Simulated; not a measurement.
# Simulated STM of Pd(111)-(√3×√3)R30°-Ag surface alloy, part 2 of 3

What would an STM show on Pd(111)-(√3×√3)R30°-Ag surface alloy at several biases?

Plane-wave DFT, PBE, built-in PAW (the session's first sound run).

So far, work function, upper face (eV): step 2 (relaxing the slab) 5.05.

**3. Images and spectra**

This step: plane-wave DFT, PBE, built-in PAW; Tersoff-Hamann images.

In the Tersoff-Hamann model the current follows the density of the states between the Fermi level and the bias, at the tip's place. That density is a faint tail, so the mesh is dense, empty bands are added and converged tightly, and narrow windows give the spectrum.

Input file input.yaml:

```yaml
crystal:
  lattice:
    - [4.7642575497, 0.0, 0.0]
    - [2.3821287749, 4.1259680682, 0.0]
    - [0.0, 0.0, 24.1336776414]
  atoms:
    - { symbol: Pd, position: [0.0, 0.0, 0.3522049199] }
    - { symbol: Pd, position: [0.3333333333, 0.3333333333, 0.3522049199] }
    - { symbol: Pd, position: [0.6666666667, 0.6666666667, 0.3522049199] }
    - { symbol: Pd, position: [1.7e-09, 0.6666666667, 0.4452654381] }
    - { symbol: Pd, position: [0.3333333317, 1.7e-09, 0.4452654381] }
    - { symbol: Pd, position: [0.6666666667, 0.3333333317, 0.4452654381] }
    - { symbol: Pd, position: [-0.0022043677, 0.335537701, 0.5407395825] }
    - { symbol: Pd, position: [0.335537701, 0.6666666667, 0.5407395825] }
    - { symbol: Pd, position: [0.6666666667, -0.0022043677, 0.5407395825] }
    - { symbol: Pd, position: [0.0, 0.0, 0.6351320348] }
    - { symbol: Pd, position: [0.3333333333, 0.3333333333, 0.6351320348] }
    - { symbol: Ag, position: [0.6666666667, 0.6666666667, 0.6439296978] }
kpoints:
  mp_grid: { grid: [18, 18, 1] }
hamiltonian:
  xc: pbe
scf:
  occupations: { method: fermi_dirac, width: 0.05 }
  convergence: { dr2_threshold: 1.0e-09 }
  n_extra_bands: 25
efield:
  axis: 3
  dipole_correction: true
  ramp_position: 0.97
  ramp_width: 0.06
output:
  band_densities:
    - { e_range: [-0.3, 0] }
    - { e_range: [-1.0, 0] }
    - { e_range: [-2.0, 0] }
    - { e_range: [0, 0.3] }
    - { e_range: [0, 1.0] }
    - { e_range: [0, 2.0] }
    - { e_range: [-2.0, -1.8] }
    - { e_range: [-1.8, -1.6] }
    - { e_range: [-1.6, -1.4] }
    - { e_range: [-1.4, -1.2] }
    - { e_range: [-1.2, -1.0] }
    - { e_range: [-1.0, -0.8] }
    - { e_range: [-0.8, -0.6] }
    - { e_range: [-0.6, -0.4] }
    - { e_range: [-0.4, -0.2] }
    - { e_range: [-0.2, 0.0] }
    - { e_range: [0.0, 0.2] }
    - { e_range: [0.2, 0.4] }
    - { e_range: [0.4, 0.6] }
    - { e_range: [0.6, 0.8] }
    - { e_range: [0.8, 1.0] }
    - { e_range: [1.0, 1.2] }
    - { e_range: [1.2, 1.4] }
    - { e_range: [1.4, 1.6] }
    - { e_range: [1.6, 1.8] }
    - { e_range: [1.8, 2.0] }
  band_residual_tolerance: 0.0001
  dos: { projected: true, e_range: [-5, 4] }
  write_potential: true
  write_density: true
  volumetric_format: npy
```

On the command line:

```sh
> dft run input.yaml --threads 4 --pin off --max-ram 6144MiB --backend cpu --events-out ev --progress --plain --runs-dir out
```

Numbers of over 12 decimals in the logs are rounded to 6 here.

What it wrote:

```text
[...]
Crystal: 12 atoms, lattice volume = 474.400 Å³
Basis set: ecut = 420 eV, 9171 PW (Γ)
Bands: 134, of which v1, the nominal top of the filled ones, is band 109 counted from 1 (108 counted from 0)
Symmetry: 6 space group operations
[...]
k-points: 37 of 324 (time reversal used)
[...]
SCF iter   1: F=—  HF=-84289.006594 eV  |F-HF|=—  |Δ(HF+E_count)|=         —  Δρ=1.09e-2  dr2=3.11e0  ethr=1.77e-3  p=0.013 e·Å  D=5.00e-3 V/Å  ΔV_dip=-0.12 eV  dr2_dipole=1.62e-1  V_vac-E_F(+/−)=4.86/4.98 eV  ⟨swp⟩=8.1  Hψ=22075  notcnv=0  defer=173
[...]
SCF iter  14: F=-84288.929066 eV  HF=-84288.929066 eV  |F-HF|=3.35e-10  |Δ(HF+E_count)|=   1.56e-9  Δρ=1.58e-7  dr2=2.80e-10  ethr=1.00e-12  p=0.020 e·Å  D=7.68e-3 V/Å  ΔV_dip=-0.19 eV  dr2_dipole=3.75e-11  V_vac-E_F(+/−)=5.08/5.26 eV  ⟨swp⟩=18.2  Hψ=22302  notcnv=0
SCF 1 converged in 14 iterations: F = -84288.929066 eV  dr2 = 2.80e-10
[...]
WARN: The output density's exchange-correlation potential varies sharply where the density is thin. Do not read a vacuum level from v_tot or v_xc, or from such a field of the output density. On a cell that repeats whose density bears no net charge and no dipole along the vacuum's axis use v_es (v_loc + v_h of the components); under efield.dipole_correction with no amplitude use v_es + v_field, which holds any externa [...]
SCF converged after 14 iterations
Free energy (F): -84288.929066 eV
[...]
Internal energy: -84288.719269 eV  (E = F + TS)
E sigma→0 (E₀):  -84288.824167 eV
Entropy (-TS):   -0.209797 eV (-17.483 meV/atom)
Fermi energy:    4.151651 eV
Dipole field:    D = 0.007685 V/Å  (p = 0.020147 e·Å, saw-weighted, corrected)
Work function:   Φ+ = 5.0757 eV   Φ− = 5.2611 eV
[...]
--- Band table (eV; the first three rows and the last of 37) ---
  k-point 0: bands = [... 105 lower, 3.9177, 3.9313, 3.9429, 3.9429, 4.0670, 4.0670, 4.4262, 5.4430, ... 21 higher]
  k-point 1: bands = [... 105 lower, 3.9062, 3.9348, 3.9644, 3.9959, 4.0211, 4.0769, 4.5508, 5.5843, ... 21 higher]
  k-point 2: bands = [... 105 lower, 3.9124, 3.9421, 3.9602, 4.0334, 4.0759, 4.1414, 4.8241, 5.9256, ... 21 higher]
  k-point 36: bands = [... 105 lower, 3.7694, 3.8119, 3.8870, 3.9321, 3.9927, 3.9927, 4.0863, 4.0863, ... 21 higher]
--- Band densities, each state counted as filled ---
  window                                       electrons  max residual (eV)  cut levels
  e_range: [-0.3, 0]                           10.265432             4.6e-6           0
  e_range: [-1, 0]                             27.413580             4.6e-6           0
  e_range: [-2, 0]                             50.771605             4.6e-6           0
  e_range: [0, 0.3]                             4.240741             2.4e-5           0
  e_range: [0, 1]                               6.481481             5.0e-5           0
  e_range: [0, 2]                               9.839506             5.0e-5           0
  e_range: [-2, -1.8]                           4.388889             2.5e-6           0
  e_range: [-1.8, -1.6]                         5.209877             2.3e-6           0
  e_range: [-1.6, -1.4]                         4.888889             2.4e-6           0
  e_range: [-1.4, -1.2]                         4.061728             2.2e-6           0
  e_range: [-1.2, -1]                           4.808642             2.0e-6           0
  e_range: [-1, -0.8]                           5.358025             2.0e-6           0
  e_range: [-0.8, -0.6]                         4.876543             2.1e-6           0
  e_range: [-0.6, -0.4]                         4.481481             2.1e-6           0
  e_range: [-0.4, -0.2]                         6.043210             2.1e-6           0
  e_range: [-0.2, 0]                            6.654321             4.6e-6           0
  e_range: [0, 0.2]                             3.753086             1.8e-5           0
  e_range: [0.2, 0.4]                           0.950617             2.4e-5           0
  e_range: [0.4, 0.6]                           0.481481             2.1e-5           0
  e_range: [0.6, 0.8]                           0.703704             5.0e-5           0
  e_range: [0.8, 1]                             0.592593             4.4e-5           0
  e_range: [1, 1.2]                             0.666667             4.8e-5           0
  e_range: [1.2, 1.4]                           0.672840             4.1e-5           0
  e_range: [1.4, 1.6]                           0.716049             4.1e-5           0
  e_range: [1.6, 1.8]                           0.691358             4.2e-5           0
  e_range: [1.8, 2]                             0.611111             3.8e-5           0
```

It took 93 s on 4 threads of Arm Neoverse V2, shared host; peak memory 3 GiB; 6.1 min of CPU time.

This step gave:

```yaml
energy_at_zero_smearing: -84288.8242 eV
work_function_upper_face: 5.076 eV
work_function_lower_face: 5.261 eV
dipole_along_the_normal: 0.02015 e·Å
decay_constant_at_minus_0p3_v: 1.207 Å⁻¹
decay_constant_at_minus_1_v: 1.258 Å⁻¹
decay_constant_at_minus_2_v: 1.296 Å⁻¹
decay_constant_at_plus_0p3_v: 1.162 Å⁻¹
decay_constant_at_plus_1_v: 1.104 Å⁻¹
decay_constant_at_plus_2_v: 1.029 Å⁻¹
step_between_the_vacuum_levels: -0.1855 eV
```

Tip height over the top atom over a1 and a2. Constant current at the density 3.451e-05 e/Å^3, sample bias +1 V.

Values in Å, 16 rows by 16 columns:
```
4.000 4.000 3.999 3.998 3.998 3.999 4.000 4.002 4.003 4.002 4.001 3.999 3.998 3.998 3.998 3.999
3.999 3.999 3.999 3.998 3.998 3.999 4.001 4.004 4.005 4.006 4.005 4.003 4.001 3.999 3.998 3.998
3.998 3.997 3.997 3.997 3.998 3.999 4.002 4.005 4.008 4.009 4.009 4.008 4.005 4.002 3.999 3.998
3.997 3.996 3.996 3.996 3.996 3.998 4.001 4.005 4.008 4.011 4.012 4.011 4.008 4.005 4.001 3.999
3.998 3.996 3.995 3.995 3.995 3.997 3.999 4.003 4.008 4.011 4.013 4.013 4.011 4.008 4.004 4.000
3.999 3.997 3.996 3.995 3.995 3.996 3.998 4.001 4.005 4.009 4.012 4.013 4.012 4.009 4.005 4.002
4.000 3.998 3.997 3.996 3.996 3.996 3.997 3.999 4.002 4.006 4.009 4.011 4.011 4.009 4.006 4.003
4.000 3.998 3.998 3.998 3.998 3.998 3.998 3.998 4.000 4.003 4.005 4.008 4.008 4.008 4.005 4.002
3.999 3.998 3.998 3.999 3.999 3.999 3.999 3.998 3.998 4.000 4.002 4.004 4.005 4.005 4.003 4.001
3.998 3.997 3.998 3.999 4.000 4.000 4.000 3.999 3.998 3.998 3.999 4.000 4.001 4.002 4.001 3.999
3.997 3.996 3.996 3.998 3.999 4.000 4.000 3.999 3.998 3.997 3.997 3.998 3.999 3.999 3.999 3.998
3.996 3.995 3.995 3.996 3.998 3.999 4.000 3.999 3.998 3.996 3.996 3.996 3.997 3.998 3.998 3.998
3.997 3.996 3.995 3.995 3.996 3.998 3.999 3.999 3.998 3.996 3.995 3.995 3.996 3.998 3.998 3.998
3.999 3.997 3.996 3.995 3.996 3.997 3.998 3.998 3.998 3.996 3.995 3.995 3.996 3.997 3.999 3.999
4.000 3.999 3.997 3.996 3.996 3.997 3.998 3.998 3.998 3.997 3.996 3.995 3.996 3.997 3.999 4.000
4.000 4.000 3.999 3.998 3.997 3.998 3.999 4.000 4.000 3.999 3.998 3.997 3.996 3.997 3.999 4.000
```
Columns: a1 from 0 to 0.938; rows upwards: a2 from 0 to 0.938.

Tip height over the top atom over a1 and a2. Constant current at the density 2.319e-03 e/Å^3, sample bias +2 V.

Ten even steps from '_' (2.47 Å) to '@' (2.58 Å):
```
====--::......::------::....::--
------::....::==++++++==::::..::
..::::....::--==**####**++--....
__________..::++##%%@@%%##==::..
____________::==**%%@@@@%%**==..
..__________..--++##@@@@@@##++::
....__........::--++##%%%%##++--
::....::::::::..::--++**##**++--
::..::--------::....::====++==--
....::--======--........::--::::
____..::--====--::______....::..
______..::--==--::..______......
..______..::----::..______..::::
--::________..::::..______::----
==--::______........______::--==
====--..____....::::..____..--==
```
Columns: a1 from 0 to 0.938; rows upwards: a2 from 0 to 0.938.

Tip height over the top atom over a1 and a2. Constant current at the density 2.287e-04 e/Å^3, sample bias -0.3 V.

Ten even steps from '_' (2.34 Å) to '@' (2.66 Å):
```
@@@@%%##++--::......__..::==##%%
%%%%%%##++--....________..--++##
**####**==--..____________..--++
==++++++==::..______________..--
--==++==--::..______________..::
--==++++==--::________________..
::==++****++--::..____________..
::==**######**==::..__________..
::==**%%@@@@%%**==::....________
::--**%%@@@@@@%%**==--::........
::--++##@@@@@@@@##++==--------::
==--==**##@@@@@@##**++====++++==
**++==++**##%%%%##**++++++**####
%%##++++++++******++====++##%%%%
@@%%##++==========------++##%%@@
@@@@%%**==----::::::::::==**%%@@
```
Columns: a1 from 0 to 0.938; rows upwards: a2 from 0 to 0.938.

Tip height over the top atom over a1 and a2. Constant current at the density 2.623e-05 e/Å^3, sample bias -2 V.

Ten even steps from '0' (3.984 Å) to '9' (4.046 Å):
```
0000123444432100
0000123566653210
0000124578875421
0000023579997532
1000013579999753
2000002468999864
2100001246899864
3100000134677764
2110000112455554
2100000001233433
1000000000012222
0000000000000111
0000000000000000
0000000100000000
0000001111000000
0000012232210000
```
Columns: a1 from 0 to 0.938; rows upwards: a2 from 0 to 0.938.

Density over a1 and a2. Constant height 4 Å over the top atom, sample bias +0.3 V.

Ten even steps from '0' (5.27 × 1e-6 e/Å³) to '9' (5.73 × 1e-6 e/Å³):
```
9987543222223578
8887542111112357
7776532100001245
5676532100000124
4566542100000013
4566643210000012
3567764321000012
3567876432100012
3468998653211112
3468999865432222
4467999976544433
5567899987655555
6666778877666777
8776666666667788
9876555544456789
9987544333345689
```
Columns: a1 from 0 to 0.938; rows upwards: a2 from 0 to 0.938.

The local density of states 4 A over the top atom by energy, zero at the Fermi level; values in e/(Å³ eV):

```
energy (eV)  mean over the cell  over Ag (atom 12)  over Pd (atom 10)
      -1.90              6.0e-6             9.9e-6             4.1e-6
      -1.70              6.8e-6             1.0e-5             5.1e-6
      -1.50              8.3e-6             1.1e-5             7.1e-6
      -1.30              9.4e-6             1.5e-5             6.8e-6
      -1.10              9.8e-6             1.7e-5             6.6e-6
      -0.90              1.7e-5             1.9e-5             1.7e-5
      -0.70              1.9e-5             1.8e-5             2.1e-5
      -0.50              1.3e-5             1.3e-5             1.4e-5
      -0.30              2.0e-5             1.6e-5             2.3e-5
      -0.10              2.1e-5             1.9e-5             2.3e-5
       0.10              1.9e-5             1.8e-5             2.0e-5
       0.30              4.0e-5             4.1e-5             4.0e-5
       0.50              3.0e-5             3.2e-5             3.0e-5
       0.70              3.2e-5             3.6e-5             3.0e-5
       0.90              5.1e-5             5.1e-5             5.2e-5
       1.10              5.3e-5             5.6e-5             5.2e-5
       1.30              7.1e-5             7.9e-5             6.8e-5
       1.50              1.1e-4             1.1e-4             1.1e-4
       1.70              7.1e-5             7.4e-5             7.0e-5
       1.90              1.1e-4             1.2e-4             1.1e-4
```

States from -2 to 0 eV. Planar mean of the window's density against height over the top atom:

```
height over the top atom (Å)  planar mean of the window's density (e/Å³)
                        1.50                                      0.0155
                        1.75                                     0.00829
                        2.00                                     0.00440
                        2.25                                     0.00234
                        2.50                                     0.00124
                        2.75                                      6.6e-4
                        3.00                                      3.5e-4
                        3.25                                      1.8e-4
                        3.50                                      9.6e-5
                        3.75                                      5.0e-5
                        4.00                                      2.6e-5
                        4.25                                      1.4e-5
                        4.50                                      7.1e-6
                        4.75                                      3.7e-6
                        5.00                                      1.9e-6
                        5.25                                      1.0e-6
                        5.50                                      5.3e-7
                        5.75                                      2.8e-7
                        6.00                                      1.5e-7
                        6.25                                      7.7e-8
                        6.50                                      4.1e-8
                        6.75                                      2.2e-8
                        7.00                                      1.1e-8
```

Projected DOS per atom over height of the atomic layer and energy from the Fermi level. Layers: Pd3 Pd3 Pd3 AgPd2 from below.

Values in states/eV, 22 rows by 4 columns, each cell a mean:
```
0.02 0.02 0.02 0.03
0.02 0.02 0.02 0.03
0.03 0.02 0.03 0.04
0.03 0.03 0.03 0.05
0.04 0.03 0.04 0.06
0.05 0.04 0.05 0.08
0.06 0.05 0.06 0.10
0.07 0.06 0.07 0.10
0.19 0.11 0.13 0.16
1.60 1.82 1.71 0.99
2.50 2.45 2.23 2.00
2.42 1.62 1.80 2.00
2.15 1.52 1.89 1.60
2.18 1.43 1.83 2.46
2.41 1.65 1.63 2.63
2.67 2.31 2.25 2.14
2.04 2.42 1.97 1.64
1.30 1.24 2.07 1.48
1.35 1.41 1.55 1.30
1.57 2.24 1.49 2.92
1.30 2.42 2.21 2.38
0.43 1.43 1.26 1.41
```
Columns: height of the atomic layer (Å) from 8.5 to 15.4; rows upwards: energy from the Fermi level (eV) from -4.97 to 3.92.

Band density in the ca plane at fractional y = 0.667, with atoms of Pd and Ag within 0.2 Å of it.

Ten steps, logarithmic in the rise over the least value, from '0' (0.00 Å⁻³) to '9' (0.59 Å⁻³), each cell a mean:
```
11111037998630000000000110000000000000000000
23454215876420011000012210000000000000000000
46787512443200011000025421000000000000000000
58999730111000000000136521000000000000000000
58999730000000011000136521000000000000000000
46887520111001234210135421000000000000000000
24554200111013577531013210000000000000000000
11221100011026899752001000000000000000000000
11110000000026999962000000000000000000000000
11111001123115798741000010000000000000000000
11111013566412576420000111000000000000000000
11111025789731232100001111000000000000000000
00000037999731000000001111000000000000000000
```
Columns run along c (16.0 Å, from fractional 0.31 to 0.97 of the cell), rows up along a (4.8 Å). Atoms in or near the plane, at fractional coordinates: Pd at (0.35, 0.67), Pd at (0.45, 0.00), Pd at (0.54, 0.34), Ag at (0.64, 0.67).

Band density in the ca plane at fractional y = 0.667, with atoms of Pd and Ag within 0.2 Å of it.

Values in Å⁻³, 7 rows by 16 columns, each cell a mean:
```
0.0 0.1 0.2 0.8 0.1 0.0 0.0 0.0 0.0 0.0 0.0 0.0 0.0 0.0 0.0 0.0
0.4 0.7 0.1 0.1 0.0 0.0 0.0 0.0 0.2 0.0 0.0 0.0 0.0 0.0 0.0 0.0
0.6 1.2 0.1 0.0 0.0 0.0 0.0 0.1 0.2 0.0 0.0 0.0 0.0 0.0 0.0 0.0
0.1 0.2 0.0 0.0 0.0 0.4 0.2 0.0 0.0 0.0 0.0 0.0 0.0 0.0 0.0 0.0
0.0 0.0 0.0 0.0 0.0 1.0 0.5 0.0 0.0 0.0 0.0 0.0 0.0 0.0 0.0 0.0
0.0 0.0 0.0 0.2 0.0 0.4 0.2 0.0 0.0 0.0 0.0 0.0 0.0 0.0 0.0 0.0
0.0 0.0 0.2 1.1 0.2 0.0 0.0 0.0 0.0 0.0 0.0 0.0 0.0 0.0 0.0 0.0
```
Columns run along c (16.0 Å, from fractional 0.31 to 0.97 of the cell), rows up along a (4.8 Å). Atoms in or near the plane, at fractional coordinates: Pd at (0.35, 0.67), Pd at (0.45, 0.00), Pd at (0.54, 0.34), Ag at (0.64, 0.67).

Band density in the ca plane at fractional y = 0.667, with atoms of Pd and Ag within 0.2 Å of it.

Ten steps, logarithmic in the rise over the least value, from '0' (0.0 Å⁻³) to '9' (2.6 Å⁻³), each cell a mean:
```
22222136899631112110111211100000000000000000
34554324677521222211123321100000000000000000
46887532344311222211256542100000000000000000
58999731122101122111468753200000000000000000
58999731111101122111468754210000000000000000
46888631122112343321256643100000000000000000
34555321222124677642123322100000000000000000
22332111121125899852111211000000000000000000
12221101111126899852112221000000000000000000
22222112232225889742123221100000000000000000
22222124665323566531223321100000000000000000
22222136888632233211223321100000000000000000
12221136899631111101122221100000000000000000
```
Columns run along c (16.0 Å, from fractional 0.31 to 0.97 of the cell), rows up along a (4.8 Å). Atoms in or near the plane, at fractional coordinates: Pd at (0.35, 0.67), Pd at (0.45, 0.00), Pd at (0.54, 0.34), Ag at (0.64, 0.67).

By hand: a state at energy E under a flat barrier decays with κ = 0.512 √(barrier in eV) Å⁻¹. For the window at +0.3 V the mean barrier is 5.08 − (+0.15) = 4.93 eV, so κ = 1.14 Å⁻¹ for states at the zone centre; the fit gives 1.16 Å⁻¹. It is larger, as for states with momentum along the surface, which decay faster.

Over the biases and setpoints the corrugation runs from 0.019 to 0.32 Å.

[end of part 2 of 3]

[Logs are printed without paths, hosts, clocks, repeated set-up lines and the standing remarks that a program may print on its own settings, such as how far it seeks lower states.]

[Hosts, paths, dates, database ids (printed as entryN), source tags and the programs' standing remarks are cut or masked in the printed files.]
